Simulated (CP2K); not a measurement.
# Near-edge X-ray absorption of formylacetonitrile by TDDFT, part 3 of 3

Wanted: line positions and strengths at the O K and N K edges of formylacetonitrile.

CP2K 2026.2; core excitations of formylacetonitrile by linear-response TDDFT with core-valence separation.

So far. Step 8 (Another functional, N K edge): Against PBEh(45%) in aug-cc-pVDZ, the leading line moves by +2.05 eV, to 397.60 eV. The next line of N1 over the strength cut lies 0.08 eV higher, against 0.28. Step 9 (Another basis, O K edge): Against PBEh(45%) in aug-cc-pVDZ, the leading line moves by -0.02 eV, to 526.36 eV. The next line of O5 over the strength cut lies 6.79 eV higher, against 6.49.

**10. GW2X on another functional, N K edge**

Level of this step: core excitations by linear-response TDDFT with core-valence separation, all-electron GAPW, BHandHLYP, GW2X correction of the core level (CP2K).

Changed: functional from PBEh(45%) to BHandHLYP and GW2X switched on. The orbitals of the earlier run with this functional and basis are copied in, so most of the SCF is skipped.

run.inp

```
&GLOBAL
  PROJECT mol
  RUN_TYPE ENERGY
  PRINT_LEVEL LOW
  PREFERRED_DIAG_LIBRARY SCALAPACK
&END GLOBAL
&FORCE_EVAL
  &DFT
    BASIS_SET_FILE_NAME EMSL_BASIS_SETS
    POTENTIAL_FILE_NAME POTENTIAL
    AUTO_BASIS RI_XAS MEDIUM
    CHARGE 0
    &MGRID
      CUTOFF 300
      REL_CUTOFF 50
      NGRIDS 5
    &END MGRID
    &QS
      METHOD GAPW
    &END QS
    &POISSON
      PERIODIC NONE
      PSOLVER WAVELET
    &END POISSON
    &SCF
      SCF_GUESS RESTART
      EPS_SCF 1.0E-07
      MAX_SCF 60
    &END SCF
    &XC
      &XC_FUNCTIONAL
        &HYB_GGA_XC_BHANDHLYP
        &END HYB_GGA_XC_BHANDHLYP
      &END XC_FUNCTIONAL
      &HF
        FRACTION 0.5
        &MEMORY
          MAX_MEMORY 4800
        &END MEMORY
      &END HF
    &END XC
    &XAS_TDP
      &DONOR_STATES
        DEFINE_EXCITED BY_INDEX
        ATOM_LIST 1
        STATE_TYPES 1s
        N_SEARCH 5
        LOCALIZE
      &END DONOR_STATES
      TAMM_DANCOFF T
      N_EXCITED 30
      GRID N 150 200
      &KERNEL
        RI_REGION 3
        &XC_FUNCTIONAL
          &HYB_GGA_XC_BHANDHLYP
          &END HYB_GGA_XC_BHANDHLYP
        &END XC_FUNCTIONAL
        &EXACT_EXCHANGE
          FRACTION 0.5
        &END EXACT_EXCHANGE
      &END KERNEL
      &GW2X
      &END GW2X
    &END XAS_TDP
    &LOCALIZE
    &END LOCALIZE
  &END DFT
  &SUBSYS
    &CELL
      ABC 12 12 12
      PERIODIC NONE
    &END CELL
    &TOPOLOGY
      &CENTER_COORDINATES
      &END CENTER_COORDINATES
    &END TOPOLOGY
    &COORD
      N     2.199263   -0.207351   -1.172934
      C     1.316357   -0.281251   -0.418691
      C     0.157210   -0.305005    0.460094
      C    -1.007261    0.487479   -0.156254
      O    -1.677917    1.267164    0.484327
      H     0.394382    0.099163    1.452928
      H    -0.180968   -1.347914    0.586042
      H    -1.201065    0.287716   -1.235512
    &END COORD
    &KIND N
      BASIS_SET aug-cc-pVDZ
      POTENTIAL ALL
    &END KIND
    &KIND C
      BASIS_SET aug-cc-pVDZ
      POTENTIAL ALL
    &END KIND
    &KIND O
      BASIS_SET aug-cc-pVDZ
      POTENTIAL ALL
    &END KIND
    &KIND H
      BASIS_SET aug-cc-pVDZ
      POTENTIAL ALL
    &END KIND
  &END SUBSYS
&END FORCE_EVAL
```

Run with:

```
$ OMP_NUM_THREADS=2 cp2k.psmp -i run.inp -o run.out
```

Numbers of over 12 decimals in the logs are rounded to 6 here.

The log of the run:

```text
 [... SCF ...]
 Total energy:                                              -245.952679
 [...]
  # Start of calculations for donor state of type 1s for atom   1 of kind N
    The following localized MO(s) have been associated with the donor state(s)
    based on the overlap with the components of a minimal STO basis:
                                             Spin   MO index     overlap(sum)
                                                1          2          0.99365
[...]
4                        0.000049
      Final GW2X shift for this donor MO (eV):   2.663245
    Calculations done:
    First singlet XAS excitation energy (eV):                400.264494
    Ionization potentials for XPS (GW2X):                    406.641845
  !===========================================================================!
  !     End of TDDFPT driven X-rays absorption spectroscopy calculations      !
  !===========================================================================!
 ENERGY| Total FORCE_EVAL ( QS ) energy [hartree]           -244.660170
```

It took 17 s on 2 threads of Arm Neoverse V1, shared host; peak memory 1.3 GiB; 28 s of CPU time.

The closing ENERGY line (-244.660 Ha) differs from the SCF total energy (-245.953 Ha); it is printed after the GW2X step and isn't used here.

Against PBEh(45%) in aug-cc-pVDZ, the leading line moves by +4.71 eV, to 400.26 eV. The next line of N1 over the strength cut lies 0.09 eV higher, against 0.28.

| atom | GW2X shift (eV) | core ionisation energy (eV) | leading line (eV) | term value (eV) |
| --- | --- | --- | --- | --- |
| N1 | 2.66 | 406.64 | 400.26 | 6.38 |

**11. Full TDDFT, O K edge**

Changed: the Tamm–Dancoff approximation dropped. The orbitals of the earlier run with this functional and basis are copied in, so most of the SCF is skipped.

run.inp

```
&GLOBAL
  PROJECT mol
  RUN_TYPE ENERGY
  PRINT_LEVEL LOW
  PREFERRED_DIAG_LIBRARY SCALAPACK
&END GLOBAL
&FORCE_EVAL
  &DFT
    BASIS_SET_FILE_NAME EMSL_BASIS_SETS
    POTENTIAL_FILE_NAME POTENTIAL
    AUTO_BASIS RI_XAS MEDIUM
    CHARGE 0
    &MGRID
      CUTOFF 300
      REL_CUTOFF 50
      NGRIDS 5
    &END MGRID
    &QS
      METHOD GAPW
    &END QS
    &POISSON
      PERIODIC NONE
      PSOLVER WAVELET
    &END POISSON
    &SCF
      SCF_GUESS RESTART
      EPS_SCF 1.0E-07
      MAX_SCF 60
    &END SCF
    &XC
      &XC_FUNCTIONAL
        &HYB_GGA_XC_PBEH
          _BETA 0.45
        &END HYB_GGA_XC_PBEH
      &END XC_FUNCTIONAL
      &HF
        FRACTION 0.45
        &MEMORY
          MAX_MEMORY 4800
        &END MEMORY
      &END HF
    &END XC
    &XAS_TDP
      &DONOR_STATES
        DEFINE_EXCITED BY_INDEX
        ATOM_LIST 5
        STATE_TYPES 1s
        N_SEARCH 5
        LOCALIZE
      &END DONOR_STATES
      TAMM_DANCOFF F
      N_EXCITED 30
      GRID O 150 200
      &KERNEL
        RI_REGION 3
        &XC_FUNCTIONAL
          &HYB_GGA_XC_PBEH
            _BETA 0.45
          &END HYB_GGA_XC_PBEH
        &END XC_FUNCTIONAL
        &EXACT_EXCHANGE
          FRACTION 0.45
        &END EXACT_EXCHANGE
      &END KERNEL
    &END XAS_TDP
    &LOCALIZE
    &END LOCALIZE
  &END DFT
  &SUBSYS
    &CELL
      ABC 12 12 12
      PERIODIC NONE
    &END CELL
    &TOPOLOGY
      &CENTER_COORDINATES
      &END CENTER_COORDINATES
    &END TOPOLOGY
    &COORD
      N     2.199263   -0.207351   -1.172934
      C     1.316357   -0.281251   -0.418691
      C     0.157210   -0.305005    0.460094
      C    -1.007261    0.487479   -0.156254
      O    -1.677917    1.267164    0.484327
      H     0.394382    0.099163    1.452928
      H    -0.180968   -1.347914    0.586042
      H    -1.201065    0.287716   -1.235512
    &END COORD
    &KIND N
      BASIS_SET aug-cc-pVDZ
      POTENTIAL ALL
    &END KIND
    &KIND C
      BASIS_SET aug-cc-pVDZ
      POTENTIAL ALL
    &END KIND
    &KIND O
      BASIS_SET aug-cc-pVDZ
      POTENTIAL ALL
    &END KIND
    &KIND H
      BASIS_SET aug-cc-pVDZ
      POTENTIAL ALL
    &END KIND
  &END SUBSYS
&END FORCE_EVAL
```

The log of the run:

```text
 [... SCF ...]
 Total energy:                                              -245.819461
 [...]
  # Start of calculations for donor state of type 1s for atom   5 of kind O
    The following localized MO(s) have been associated with the donor state(s)
    based on the overlap with the components of a minimal STO basis:
                                             Spin   MO index     overlap(sum)
                                                1          1          0.99635
    The next best overlap for spin 1 is 0.00000 for MO with index    1
    Mulliken population analysis retricted to the associated MO(s) yields:
                                                  Spin  MO index     charge
                                                     1         1      0.997
    Calculations done:
    First singlet XAS excitation energy (eV):                526.376049
  !===========================================================================!
  !     End of TDDFPT driven X-rays absorption spectroscopy calculations      !
  !===========================================================================!
 ENERGY| Total FORCE_EVAL ( QS ) energy [hartree]           -245.819461
```

Run time: 14 s. Hardware: 2 threads; peak memory 1.3 GiB; 23 s of CPU time.

Against PBEh(45%) in aug-cc-pVDZ, the leading lines stay where they were.

**12. The O K edge level by level**

| level | exact exchange (%) | O5 (eV) |
| --- | --- | --- |
| PBEh(45%) | 45 | 526.38 |
| BHandHLYP | 50 | 528.97 |
| PBEh(45%) + GW2X | 45 | 531.47 |

Leading lines.

**13. The N K edge level by level**

| level | exact exchange (%) | N1 (eV) |
| --- | --- | --- |
| PBEh(45%) | 45 | 395.55 |
| BHandHLYP | 50 | 397.60 |
| PBEh(45%) + GW2X | 45 | 401.09 |
| BHandHLYP + GW2X | 50 | 400.26 |

Leading lines.

**14. Outcome**

| Quantity | Value |
| --- | --- |
| O 1s ionisation energy, PBEh(45%) + GW2X | O5 539.23 eV |
| N 1s ionisation energy, PBEh(45%) + GW2X | N1 406.75 eV |
| O K edge, leading lines, PBEh(45%) + GW2X | O5 531.47 eV |
| N K edge, leading lines, PBEh(45%) + GW2X | N1 401.09 eV |

What this shows: At the O K edge the leading line of O5 moves from 526.4 eV (PBEh(45%)) to 529.0 eV (BHandHLYP); with GW2X it lies at 531.5 eV (PBEh(45%)). With GW2X the ionisation energy of N1 follows the functional less (406.75 and 406.64 eV) than the term value does (5.66 and 6.38 eV). At the N K edge the leading line of N1 moves from 395.6 eV (PBEh(45%)) to 397.6 eV (BHandHLYP); with GW2X it lies at 401.1 eV (PBEh(45%)) and 400.3 eV (BHandHLYP). Lines are vertical, at one geometry, with no vibrational structure. GW2X ionisation energies and lines can be off by 1 to 2 eV either way, and a good line position may hide errors that cancel. These values hold no scalar relativity, about 0.4 eV for O 1s. Rydberg lines, and the discretised continuum above threshold, depend on the basis and the box.

[Banner, clock and machine lines of the logs are left out without a mark of their own.]

[Logs are printed without paths, hosts, clocks, repeated set-up lines and the standing remarks that a program may print on its own settings, such as how far it seeks lower states.]

[Hosts, paths, dates, database ids (printed as entryN), source tags and the programs' standing remarks are cut or masked in the printed files.]
